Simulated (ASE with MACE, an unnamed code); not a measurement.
# Site preference of As in place of Si in Σ17 (410)[001] symmetric tilt boundary in Si with 25 % Ge, 8 of 16 solute atoms at the boundaries (64 atoms)

At which site of Σ17 (410)[001] symmetric tilt boundary in Si with 25 % Ge, 8 of 16 solute atoms at the boundaries (64 atoms) does As in place of Si cost least, and what about the site decides it?

Method: Kohn-Sham DFT, PBE, PAW (set soft_2), plane waves, in the unnamed code.

## (1) The starting structure

The cell holds 64 atoms: 48 Si and 16 Ge. Its edges and angles: a = 5.541 Å, b = 11.755 Å, c = 22.215 Å, α = 90.0°, β = 90.0°, γ = 103.6°. It derives from Si and Ge. Two grains of Si, mirror images, two boundaries a cell, the joint chosen and relaxed with the MACE-MP-0b2 potential; the cell scaled by Vegard's rule for 16 Ge among 64 atoms, 8 of them put at random on the 32 sites nearest the other grain and the rest on the 32 sites farthest from it; atoms relaxed with that potential at fixed cell. Lattice constants are starting values near those of PBE. Regions: lower grain, 32 atoms (21 Si and 11 Ge); upper grain, 32 atoms (27 Si and 5 Ge).

What the set-up can't give: The cell is under 6 Å thick along one periodic direction, so every atom has periodic images of itself close by, which move with it and show among its neighbours and in g(r).

## (2) Single point at the start

A single point comes first, to see the forces before anything moves.

Contents of input.yaml:

```yaml
crystal:
  lattice:
    - [5.54146, 0.0, 0.0]
    - [-2.77073, 11.42402, 0.0]
    - [0.0, 0.0, 22.21503]
  atoms:
    - { symbol: Si, position: [0.19299, 0.3728, 0.98572] }
    - { symbol: Si, position: [0.7969, 0.07948, 0.0206] }
    - { symbol: Si, position: [0.74463, 0.78073, 0.98811] }
    - { symbol: Si, position: [0.4105, 0.27135, 0.04847] }
    - { symbol: Si, position: [0.41181, 0.96373, 0.05379] }
    - { symbol: Si, position: [0.00625, 0.50958, 0.04465] }
    - { symbol: Si, position: [0.05518, 0.16925, 0.09857] }
    - { symbol: Ge, position: [0.57777, 0.79786, 0.08798] }
    - { symbol: Si, position: [0.68159, 0.40345, 0.11078] }
    - { symbol: Si, position: [0.23855, 0.02957, 0.13955] }
    - { symbol: Ge, position: [0.26384, 0.6315, 0.13045] }
    - { symbol: Ge, position: [0.85326, 0.26716, 0.16913] }
    - { symbol: Ge, position: [0.89125, 0.87608, 0.17111] }
    - { symbol: Si, position: [0.47124, 0.49661, 0.18485] }
    - { symbol: Si, position: [0.5217, 0.12033, 0.21386] }
    - { symbol: Si, position: [0.08196, 0.72956, 0.21458] }
    - { symbol: Si, position: [0.15955, 0.35884, 0.24079] }
    - { symbol: Ge, position: [0.70275, 0.96937, 0.25555] }
    - { symbol: Si, position: [0.75788, 0.58937, 0.26212] }
    - { symbol: Si, position: [0.3156, 0.20776, 0.28805] }
    - { symbol: Ge, position: [0.36086, 0.81675, 0.2992] }
    - { symbol: Ge, position: [0.94206, 0.44776, 0.31588] }
    - { symbol: Si, position: [0.99525, 0.05914, 0.33359] }
    - { symbol: Si, position: [0.56761, 0.67178, 0.34266] }
    - { symbol: Ge, position: [0.61113, 0.29422, 0.36639] }
    - { symbol: Si, position: [0.16948, 0.91895, 0.38026] }
    - { symbol: Ge, position: [0.23735, 0.53702, 0.39755] }
    - { symbol: Ge, position: [0.7772, 0.13373, 0.41403] }
    - { symbol: Ge, position: [0.83882, 0.77013, 0.42298] }
    - { symbol: Si, position: [0.38715, 0.37623, 0.44243] }
    - { symbol: Si, position: [0.44039, 0.99016, 0.46465] }
    - { symbol: Si, position: [0.13221, 0.67541, 0.47297] }
    - { symbol: Si, position: [0.08304, 0.94774, 0.97989] }
    - { symbol: Si, position: [0.84918, 0.60437, 0.95871] }
    - { symbol: Si, position: [0.90106, 0.21213, 0.93734] }
    - { symbol: Ge, position: [0.44481, 0.838, 0.91954] }
    - { symbol: Ge, position: [0.5127, 0.45308, 0.91297] }
    - { symbol: Si, position: [0.05507, 0.05969, 0.88983] }
    - { symbol: Si, position: [0.12369, 0.68346, 0.87649] }
    - { symbol: Si, position: [0.67171, 0.29388, 0.86537] }
    - { symbol: Si, position: [0.74223, 0.91971, 0.83972] }
    - { symbol: Ge, position: [0.30222, 0.53569, 0.83106] }
    - { symbol: Si, position: [0.3597, 0.14415, 0.81743] }
    - { symbol: Si, position: [0.92725, 0.77277, 0.79694] }
    - { symbol: Si, position: [0.96844, 0.3779, 0.78962] }
    - { symbol: Si, position: [0.53314, 0.00314, 0.76597] }
    - { symbol: Si, position: [0.60694, 0.624, 0.75336] }
    - { symbol: Si, position: [0.14142, 0.22944, 0.74442] }
    - { symbol: Si, position: [0.21803, 0.85945, 0.71746] }
    - { symbol: Si, position: [0.77695, 0.47065, 0.71421] }
    - { symbol: Si, position: [0.82731, 0.08722, 0.69112] }
    - { symbol: Si, position: [0.40616, 0.71163, 0.67681] }
    - { symbol: Si, position: [0.44641, 0.32031, 0.67479] }
    - { symbol: Si, position: [0.00365, 0.94511, 0.63798] }
    - { symbol: Si, position: [0.08503, 0.55894, 0.64188] }
    - { symbol: Si, position: [0.61104, 0.18227, 0.62205] }
    - { symbol: Si, position: [0.69663, 0.78123, 0.59502] }
    - { symbol: Si, position: [0.25574, 0.41059, 0.60293] }
    - { symbol: Ge, position: [0.27068, 0.0771, 0.55329] }
    - { symbol: Si, position: [0.88434, 0.62764, 0.56115] }
    - { symbol: Si, position: [0.88403, 0.307, 0.55905] }
    - { symbol: Si, position: [0.52942, 0.80968, 0.49584] }
    - { symbol: Ge, position: [0.6133, 0.44114, 0.53362] }
    - { symbol: Si, position: [0.08567, 0.21876, 0.48779] }
kpoints:
  mp_grid: { grid: [2, 1, 1] }
hamiltonian:
  xc: pbe
scf:
  occupations: { method: fermi_dirac, width: 0.025 }
output:
  forces: true
```

Started as:

```
> dft run input.yaml --threads 6 --pin off --max-ram 102400MiB --backend cuda --events-out ev --progress --plain --runs-dir out
```

Numbers of over 12 decimals in the logs are rounded to 6 here.

What it wrote:

```text
[...]
Pseudopotentials: kind: paw
Pseudopotential: Si, paw, valence charge 4, recommended cutoff 420 eV (normal), Si.paw
Pseudopotential: Ge, paw, valence charge 14, recommended cutoff 420 eV (normal), Ge.paw
[... 5 lines on functional and potentials left out ...]
device memory: the entry about to start is reckoned to put 7.4 GiB on a device that reports 78.0 GiB free
GPU FFT provider: cuFFT
GPU libraries: cuBLAS 13.8.2, cuFFT 12.4.0, cuSOLVER 12.3.4
Crystal: 64 atoms, lattice volume = 1406.339 Å³
Basis set: ecut = 420 eV, 27449 PW (Γ), exchange–correlation on 80×160×300 points (8 copies of the dense FFT grid, shifted against one another)
Bands: 272, of which v1, the nominal top of the filled ones, is band 208 counted from 1 (207 counted from 0)
Symmetry: 1 space group operations
Space group: P1 (ITA 1), of the structure as read, at distance tolerance 1.1e-4 Å
k-points: 2
[... 5 lines on functional and potentials left out ...]
Initial density: superposition of atomic densities (neutral atoms: chi_scale 0, normalization atom), corrected by the library's trained network
Initial wavefunctions: pseudopotential atomic-orbital guess
GPU buffer pool allocated for 480000 grid points (all kernels)
GPU transforms: local potential and band sums: pruned to the plane-wave sphere, on 40×80×150
[...]
SCF iter   1: F=—  HF=-99231.424653 eV  |F-HF|=—  |Δ(HF+E_count)|=         —  Δρ=2.46e-3  dr2=3.61e-1  ethr=1.77e-3  ⟨swp⟩=6.0  Hψ=2231  notcnv=0  defer=44
preconditioner: auto → Resta (q_TF=auto, 2.227 Å⁻¹)  ε∞=5.3  [insulator: Δε(μ)=0.571 eV  Ē_g=7.622 eV  σ=0.025 eV  W_gap=1.00  n_scr=238 (ndim 8)  ℏωp=15.8 eV  f_vac=0.004  D(μ)=0.00/eV (n_scr^D=0)  ε∞_Penn≈5.3]
SCF iter   2: F=—  HF=-99231.387076 eV  |F-HF|=—  |Δ(HF+E_count)|=   3.76e-2  Δρ=1.38e-3  dr2=6.73e-2  ethr=8.68e-5  ⟨swp⟩=2.0  Hψ=631  notcnv=0  defer=95
SCF iter   3: F=—  HF=-99231.380848 eV  |F-HF|=—  |Δ(HF+E_count)|=   6.23e-3  Δρ=5.42e-4  dr2=3.79e-3  ethr=1.62e-5  ⟨swp⟩=2.0  Hψ=854  notcnv=0  defer=42
automatic band count: iteration 3 solves 241 bands in place of 272: the levels show a gap, and the empty bands left out lie too high to hold charge; the band table lists the bands solved (type scf.n_extra_bands for more)
SCF iter   4: F=—  HF=-99231.378189 eV  |F-HF|=—  |Δ(HF+E_count)|=   2.66e-3  Δρ=1.91e-4  dr2=7.43e-4  ethr=9.10e-7  ⟨swp⟩=2.0  Hψ=843  notcnv=0  defer=42
SCF iter   5: F=—  HF=-99231.378580 eV  |F-HF|=—  |Δ(HF+E_count)|=   3.91e-4  Δρ=6.07e-5  dr2=7.82e-5  ethr=1.79e-7  ⟨swp⟩=2.0  Hψ=575  notcnv=0  defer=42
SCF iter   6: F=—  HF=-99231.378487 eV  |F-HF|=—  |Δ(HF+E_count)|=   9.31e-5  Δρ=1.64e-5  dr2=5.33e-6  ethr=1.88e-8  ⟨swp⟩=2.0  Hψ=843  notcnv=0  defer=42
SCF iter   7: F=—  HF=-99231.378493 eV  |F-HF|=—  |Δ(HF+E_count)|=   5.95e-6  Δρ=5.84e-6  dr2=5.60e-7  ethr=1.28e-9  ⟨swp⟩=2.0  Hψ=843  notcnv=0  defer=42
SCF iter   8: F=—  HF=-99231.378493 eV  |F-HF|=—  |Δ(HF+E_count)|=   8.56e-8  Δρ=2.41e-6  dr2=9.68e-8  ethr=2.40e-11  ⟨swp⟩=4.0  Hψ=1736  notcnv=0
SCF iter   9: F=-99231.378493 eV  HF=-99231.378493 eV  |F-HF|=1.26e-8  |Δ(HF+E_count)|=   2.25e-8  Δρ=8.16e-7  dr2=1.38e-8  ethr=2.33e-11  ⟨swp⟩=4.0  Hψ=1384  notcnv=0
SCF 1 converged in 9 iterations: F = -99231.378493 eV  dr2 = 1.38e-8
[...]
SCF converged after 9 iterations
Free energy (F): -99231.378493 eV
Harris-Foulkes:  -99231.378493 eV  (|F-HF|=1.26e-8)
Internal energy: -99231.378467 eV  (E = F + TS)
E sigma→0 (E₀):  -99231.378480 eV
Entropy (-TS):   -0.000026 eV (-0.000 meV/atom)
Fermi energy:    6.218787 eV
--- Per-component energies (eV) ---
[...]
Σ components = -99231.378493   (vs F -99231.378493, Δ=0.00e0)
--- Forces (eV/Å), atoms counted from 1 ---
  atom   1  Si     0.30025195    -0.25026991     0.02137799
  atom   2  Si    -0.47950105     0.26395633    -0.10219527
  atom   3  Si    -0.12743529    -0.24825051    -0.00016158
  atom   4  Si    -0.09924186     0.09440947    -0.13624174
[...]
atom  64  Si    -0.04170546    -0.09136984     0.12876316
  max |Σ_I F_I| component: 1.14e-5 eV/Å
```

Run time: 4.1 s. Hardware: 1 × NVIDIA H100 80GB HBM3 with 6 threads of AMD EPYC 7R13 (Zen 3), shared host; peak memory 1.2 GiB; 3.6 s of CPU time.

That memory is the host's; the program planned 7.4 GiB on the GPU.

The r.m.s. force at the start is 0.15 eV/Å.

## (3) Relaxation

With the cell held, the atoms are moved downhill towards a nearby minimum.

Contents of input.yaml:

```yaml
crystal:
  lattice:
    - [5.54146, 0.0, 0.0]
    - [-2.77073, 11.42402, 0.0]
    - [0.0, 0.0, 22.21503]
  atoms:
    [... the 64 atom lines of step 2 ...]
kpoints:
  mp_grid: { grid: [2, 1, 1] }
hamiltonian:
  xc: pbe
scf:
  occupations: { method: fermi_dirac, width: 0.025 }
output:
  forces: true
relax:
  f_tol: 0.05
  max_steps: 150
```

What it wrote:

```text
[...]
GPU FFT provider: cuFFT
GPU libraries: cuBLAS 13.8.2, cuFFT 12.4.0, cuSOLVER 12.3.4
Crystal: 64 atoms, lattice volume = 1406.339 Å³
Basis set: ecut = 420 eV, 27449 PW (Γ), exchange–correlation on 80×160×300 points (8 copies of the dense FFT grid, shifted against one another)
Bands: 272, of which v1, the nominal top of the filled ones, is band 208 counted from 1 (207 counted from 0)
Symmetry: 1 space group operations
[...]
k-points: 2
[...]
GPU buffer pool allocated for 480000 grid points (all kernels)
[...]
SCF iter   1: F=—  HF=-99231.424655 eV  |F-HF|=—  |Δ(HF+E_count)|=         —  Δρ=2.46e-3  dr2=3.61e-1  ethr=1.77e-3  ⟨swp⟩=6.0  Hψ=2231  notcnv=0  defer=44
[...]
SCF iter   6: F=-99231.378492 eV  HF=-99231.378488 eV  |F-HF|=4.07e-6  |Δ(HF+E_count)|=   5.95e-5  Δρ=1.65e-5  dr2=5.41e-6  ethr=1.50e-8  ⟨swp⟩=4.0  Hψ=1401  notcnv=0
SCF 1 converged in 6 iterations: F = -99231.378492 eV  dr2 = 5.41e-6
[...]
relax step   1: F+E_penalty+E_count = -99231.37849215 eV  Δ(F+E_penalty+E_count) = +0.000e0 eV  max|allowed force component| = 4.858e-1 eV/Å  Δτ_max = 0.0000 Å  (6 SCF iters, dr2 threshold 6.25e-5 eV, accepted)
[... from here on, the SCF cycles and remarks between the steps are left out ...]
relax step   2: F+E_penalty+E_count = -99231.71078280 eV  Δ(F+E_penalty+E_count) = -3.323e-1 eV  max|allowed force component| = 3.688e-1 eV/Å  Δτ_max = 0.1909 Å  (6 SCF iters, dr2 threshold 1.48e-5 eV, accepted)
relax step   3: F+E_penalty+E_count = -99231.78811739 eV  Δ(F+E_penalty+E_count) = -7.733e-2 eV  max|allowed force component| = 3.976e-1 eV/Å  Δτ_max = 0.0605 Å  (6 SCF iters, dr2 threshold 8.50e-6 eV, accepted)
relax step   4: F+E_penalty+E_count = -99232.02747981 eV  Δ(F+E_penalty+E_count) = -2.394e-1 eV  max|allowed force component| = 7.138e-1 eV/Å  Δτ_max = 0.1914 Å  (6 SCF iters, dr2 threshold 9.11e-5 eV, accepted)
relax step   5: F+E_penalty+E_count = -99232.34768578 eV  Δ(F+E_penalty+E_count) = -3.202e-1 eV  max|allowed force component| = 9.018e-1 eV/Å  Δτ_max = 0.1950 Å  (6 SCF iters, dr2 threshold 1.00e-4 eV, accepted)
relax step   6: F+E_penalty+E_count = -99232.66016946 eV  Δ(F+E_penalty+E_count) = -3.125e-1 eV  max|allowed force component| = 7.254e-1 eV/Å  Δτ_max = 0.2000 Å  (6 SCF iters, dr2 threshold 1.00e-4 eV, accepted)
relax step   7: F+E_penalty+E_count = -99232.92544340 eV  Δ(F+E_penalty+E_count) = -2.653e-1 eV  max|allowed force component| = 3.791e-1 eV/Å  Δτ_max = 0.2000 Å  (6 SCF iters, dr2 threshold 1.00e-4 eV, accepted)
relax step   8: F+E_penalty+E_count = -99233.01072674 eV  Δ(F+E_penalty+E_count) = -8.528e-2 eV  max|allowed force component| = 5.237e-2 eV/Å  Δτ_max = 0.1617 Å  (6 SCF iters, dr2 threshold 3.93e-5 eV, accepted)
relax step   9: F+E_penalty+E_count = -99233.01229746 eV  Δ(F+E_penalty+E_count) = -1.571e-3 eV  max|allowed force component| = 1.441e-2 eV/Å  Δτ_max = 0.0113 Å  (6 SCF iters, accepted)
SCF converged after 6 iterations
Free energy (F): -99233.012297 eV
[...]
Internal energy: -99233.012297 eV  (E = F + TS)
E sigma→0 (E₀):  -99233.012297 eV
Entropy (-TS):   -0.000000 eV (-0.000 meV/atom)
Fermi energy:    6.325058 eV
[...]
--- Forces (eV/Å), atoms counted from 1 ---
  atom   1  Si     0.00306771     0.00337247     0.00252644
  atom   2  Si    -0.00946006     0.01192285     0.01204277
  atom   3  Si    -0.00034428     0.00401730     0.00992228
  atom   4  Si     0.00413289    -0.00361639    -0.00135080
  atom   5  Si     0.00752142    -0.00644281     0.00460884
  atom   6  Si    -0.00561620    -0.00117221     0.01207760
  atom   7  Si    -0.00726948    -0.00160390     0.00142143
  atom   8  Ge    -0.00665071     0.00825357    -0.01111344
  atom   9  Si     0.00379177    -0.00087734    -0.00220769
  atom  10  Si    -0.00031941    -0.00133144     0.00236720
  atom  11  Ge     0.00159637    -0.00227885    -0.00207329
  atom  12  Ge    -0.00309599    -0.00619077    -0.00606102
  atom  13  Ge     0.00586837    -0.00667453     0.01441187
  atom  14  Si     0.00058807    -0.00315904     0.00199142
[...]
atom  63  Ge     0.00109733    -0.00061929    -0.00041385
  atom  64  Si    -0.00183611    -0.00076896    -0.00229266
  max |Σ_I F_I| component: 1.44e-5 eV/Å
--- Relaxed structure (9 steps of the walk, 9 accepted, 0 SCFs on fresh bases) ---
  F+E_penalty+E_count = -99233.01229746 eV   max|allowed force component| = 1.441e-2 eV/Å
  atoms:
    - { symbol: Si, position: [0.203602, 0.368192, 0.985547] }
    - { symbol: Si, position: [0.679736, 0.141595, 0.028372] }
    - { symbol: Si, position: [0.764689, 0.777766, 0.986981] }
    - { symbol: Si, position: [0.407279, 0.271407, 0.053691] }
[...]
- { symbol: Si, position: [0.084862, 0.218542, 0.489480] }
```

Run time: 12 s. Hardware: 1 × NVIDIA H100 80GB HBM3 with 6 threads; peak memory 1.3 GiB; 20 s of CPU time.

That memory is the host's; the program planned 7.4 GiB on the GPU.

The relaxation converged after 9 steps, 1.63 eV below its start, with a largest force component of 0.014 eV/Å.

## (4) Single point at the relaxed geometry

The electronic structure is read at the final geometry, in a run of its own.

Contents of input.yaml:

```yaml
crystal:
  lattice:
    - [5.54146, 0.0, 0.0]
    - [-2.77073, 11.42402, 0.0]
    - [0.0, 0.0, 22.21503]
  atoms:
    - { symbol: Si, position: [0.2036, 0.36819, 0.98555] }
    - { symbol: Si, position: [0.67974, 0.14159, 0.02837] }
    - { symbol: Si, position: [0.76469, 0.77777, 0.98698] }
    - { symbol: Si, position: [0.40728, 0.27141, 0.05369] }
    - { symbol: Si, position: [0.40345, 0.96541, 0.05552] }
    - { symbol: Si, position: [0.0107, 0.50606, 0.04553] }
    [... 52 atom lines left out ...]
    - { symbol: Ge, position: [0.27628, 0.07731, 0.55141] }
    - { symbol: Si, position: [0.89569, 0.63111, 0.56162] }
    - { symbol: Si, position: [0.88785, 0.31597, 0.55826] }
    - { symbol: Si, position: [0.53617, 0.81062, 0.49279] }
    - { symbol: Ge, position: [0.61775, 0.45021, 0.5326] }
    - { symbol: Si, position: [0.08486, 0.21854, 0.48948] }
kpoints:
  mp_grid: { grid: [2, 1, 1] }
hamiltonian:
  xc: pbe
scf:
  occupations: { method: fermi_dirac, width: 0.025 }
output:
  forces: true
  stress: true
  populations: true
  dos:
    method: { smearing: { sigma: 0.08 } }
    de: 0.1
    projected:
      site_lists:
        Ge: [Ge]
        Si: [Si]
        lower_grain: [0, 1, 2, 3, 4, 5, 6, 7, 8, 9, 10, 11, 12, 13, 14, 15, 16, 17, 18, 19, 20, 21, 22, 23, 24, 25, 26, 27, 28, 29, 30, 31]
        upper_grain: [32, 33, 34, 35, 36, 37, 38, 39, 40, 41, 42, 43, 44, 45, 46, 47, 48, 49, 50, 51, 52, 53, 54, 55, 56, 57, 58, 59, 60, 61, 62, 63]
  eigenvalues: true
  write_density: true
  write_potential: true
  volumetric_format: npy
```

What it wrote:

```text
[...]
GPU FFT provider: cuFFT
GPU libraries: cuBLAS 13.8.2, cuFFT 12.4.0, cuSOLVER 12.3.4
Crystal: 64 atoms, lattice volume = 1406.339 Å³
Basis set: ecut = 420 eV, 27449 PW (Γ), exchange–correlation on 80×160×300 points (8 copies of the dense FFT grid, shifted against one another)
Bands: 272, of which v1, the nominal top of the filled ones, is band 208 counted from 1 (207 counted from 0)
Symmetry: 1 space group operations
[...]
k-points: 2
[...]
GPU buffer pool allocated for 480000 grid points (all kernels)
[...]
SCF iter   1: F=—  HF=-99233.032013 eV  |F-HF|=—  |Δ(HF+E_count)|=         —  Δρ=1.91e-3  dr2=1.29e-1  ethr=1.77e-3  ⟨swp⟩=6.0  Hψ=2234  notcnv=0  defer=44
[...]
SCF iter   8: F=-99233.012294 eV  HF=-99233.012294 eV  |F-HF|=4.80e-8  |Δ(HF+E_count)|=   4.86e-7  Δρ=1.64e-6  dr2=5.38e-8  ethr=2.40e-11  ⟨swp⟩=14.0  Hψ=4447  notcnv=0
SCF 1 converged in 8 iterations: F = -99233.012294 eV  dr2 = 5.38e-8
[...]
SCF converged after 8 iterations
Free energy (F): -99233.012294 eV
[...]
Internal energy: -99233.012294 eV  (E = F + TS)
E sigma→0 (E₀):  -99233.012294 eV
Entropy (-TS):   -0.000000 eV (-0.000 meV/atom)
Fermi energy:    6.325083 eV
[...]
--- Forces (eV/Å), atoms counted from 1 ---
  atom   1  Si     0.00268320     0.00358569     0.00173819
  atom   2  Si    -0.00952362     0.01259588     0.01284185
  atom   3  Si     0.00024277     0.00312537     0.00988764
  atom   4  Si     0.00440510    -0.00500783    -0.00117845
  atom   5  Si     0.00704558    -0.00668230     0.00576121
  atom   6  Si    -0.00549489    -0.00100099     0.01158172
  atom   7  Si    -0.00798697    -0.00073064     0.00067746
  atom   8  Ge    -0.00667166     0.00856726    -0.01056628
  atom   9  Si     0.00403100    -0.00072838    -0.00140849
  atom  10  Si     0.00023196    -0.00259601     0.00155249
  atom  11  Ge     0.00133454    -0.00186335    -0.00163075
  atom  12  Ge    -0.00327598    -0.00651979    -0.00669124
  atom  13  Ge     0.00620940    -0.00703585     0.01363927
  atom  14  Si     0.00083558    -0.00311995     0.00294352
[...]
atom  63  Ge     0.00114585    -0.00091409    -0.00065754
  atom  64  Si    -0.00186692    -0.00084654    -0.00295254
  max |Σ_I F_I| component: 2.88e-5 eV/Å
--- Stress (GPa, compression-positive) ---
       -2.569967       0.019723       0.060060
        0.019723      -0.628658      -0.038894
        0.060060      -0.038894      -3.222532
  P = ⅓ Tr σ = -2.1404 GPa (-21.404 kbar)
--- Band table (eV) ---
[...]
--- Löwdin populations: 64 sites ---
  site symbol       q [e]
     0     Si      3.9336
     1     Si      3.9728
     2     Si      3.9494
[...]
63     Si      3.9249
  spilling = 0.005183 (of n_electrons = 416.000000)
```

Elapsed: 5.5 s, on 1 × NVIDIA H100 80GB HBM3 with 6 threads; peak memory 1.4 GiB.

That memory is the host's; the program planned 8.3 GiB on the GPU.

Read from the output:

```yaml
free_energy: -99233.0123 eV
free_energy_per_atom: -1550.5158 eV/atom
scf_cycles: 8
pressure: -2.14 GPa
r_m_s_force_component: 0.00407 eV/Å
longest_force: 0.02035 eV/Å
fermi_energy: 6.325 eV
spacing_of_highest_filled_and_lowest_empty_level: 0.8621 eV
spilling_of_the_projection: 0.005183
```

[end of part 1 of 3]

[Logs are printed without paths, hosts, clocks, repeated set-up lines and the standing remarks that a program may print on its own settings, such as how far it seeks lower states.]

[Hosts, paths, dates, database ids (printed as entryN), source tags and the programs' standing remarks are cut or masked in the printed files.]
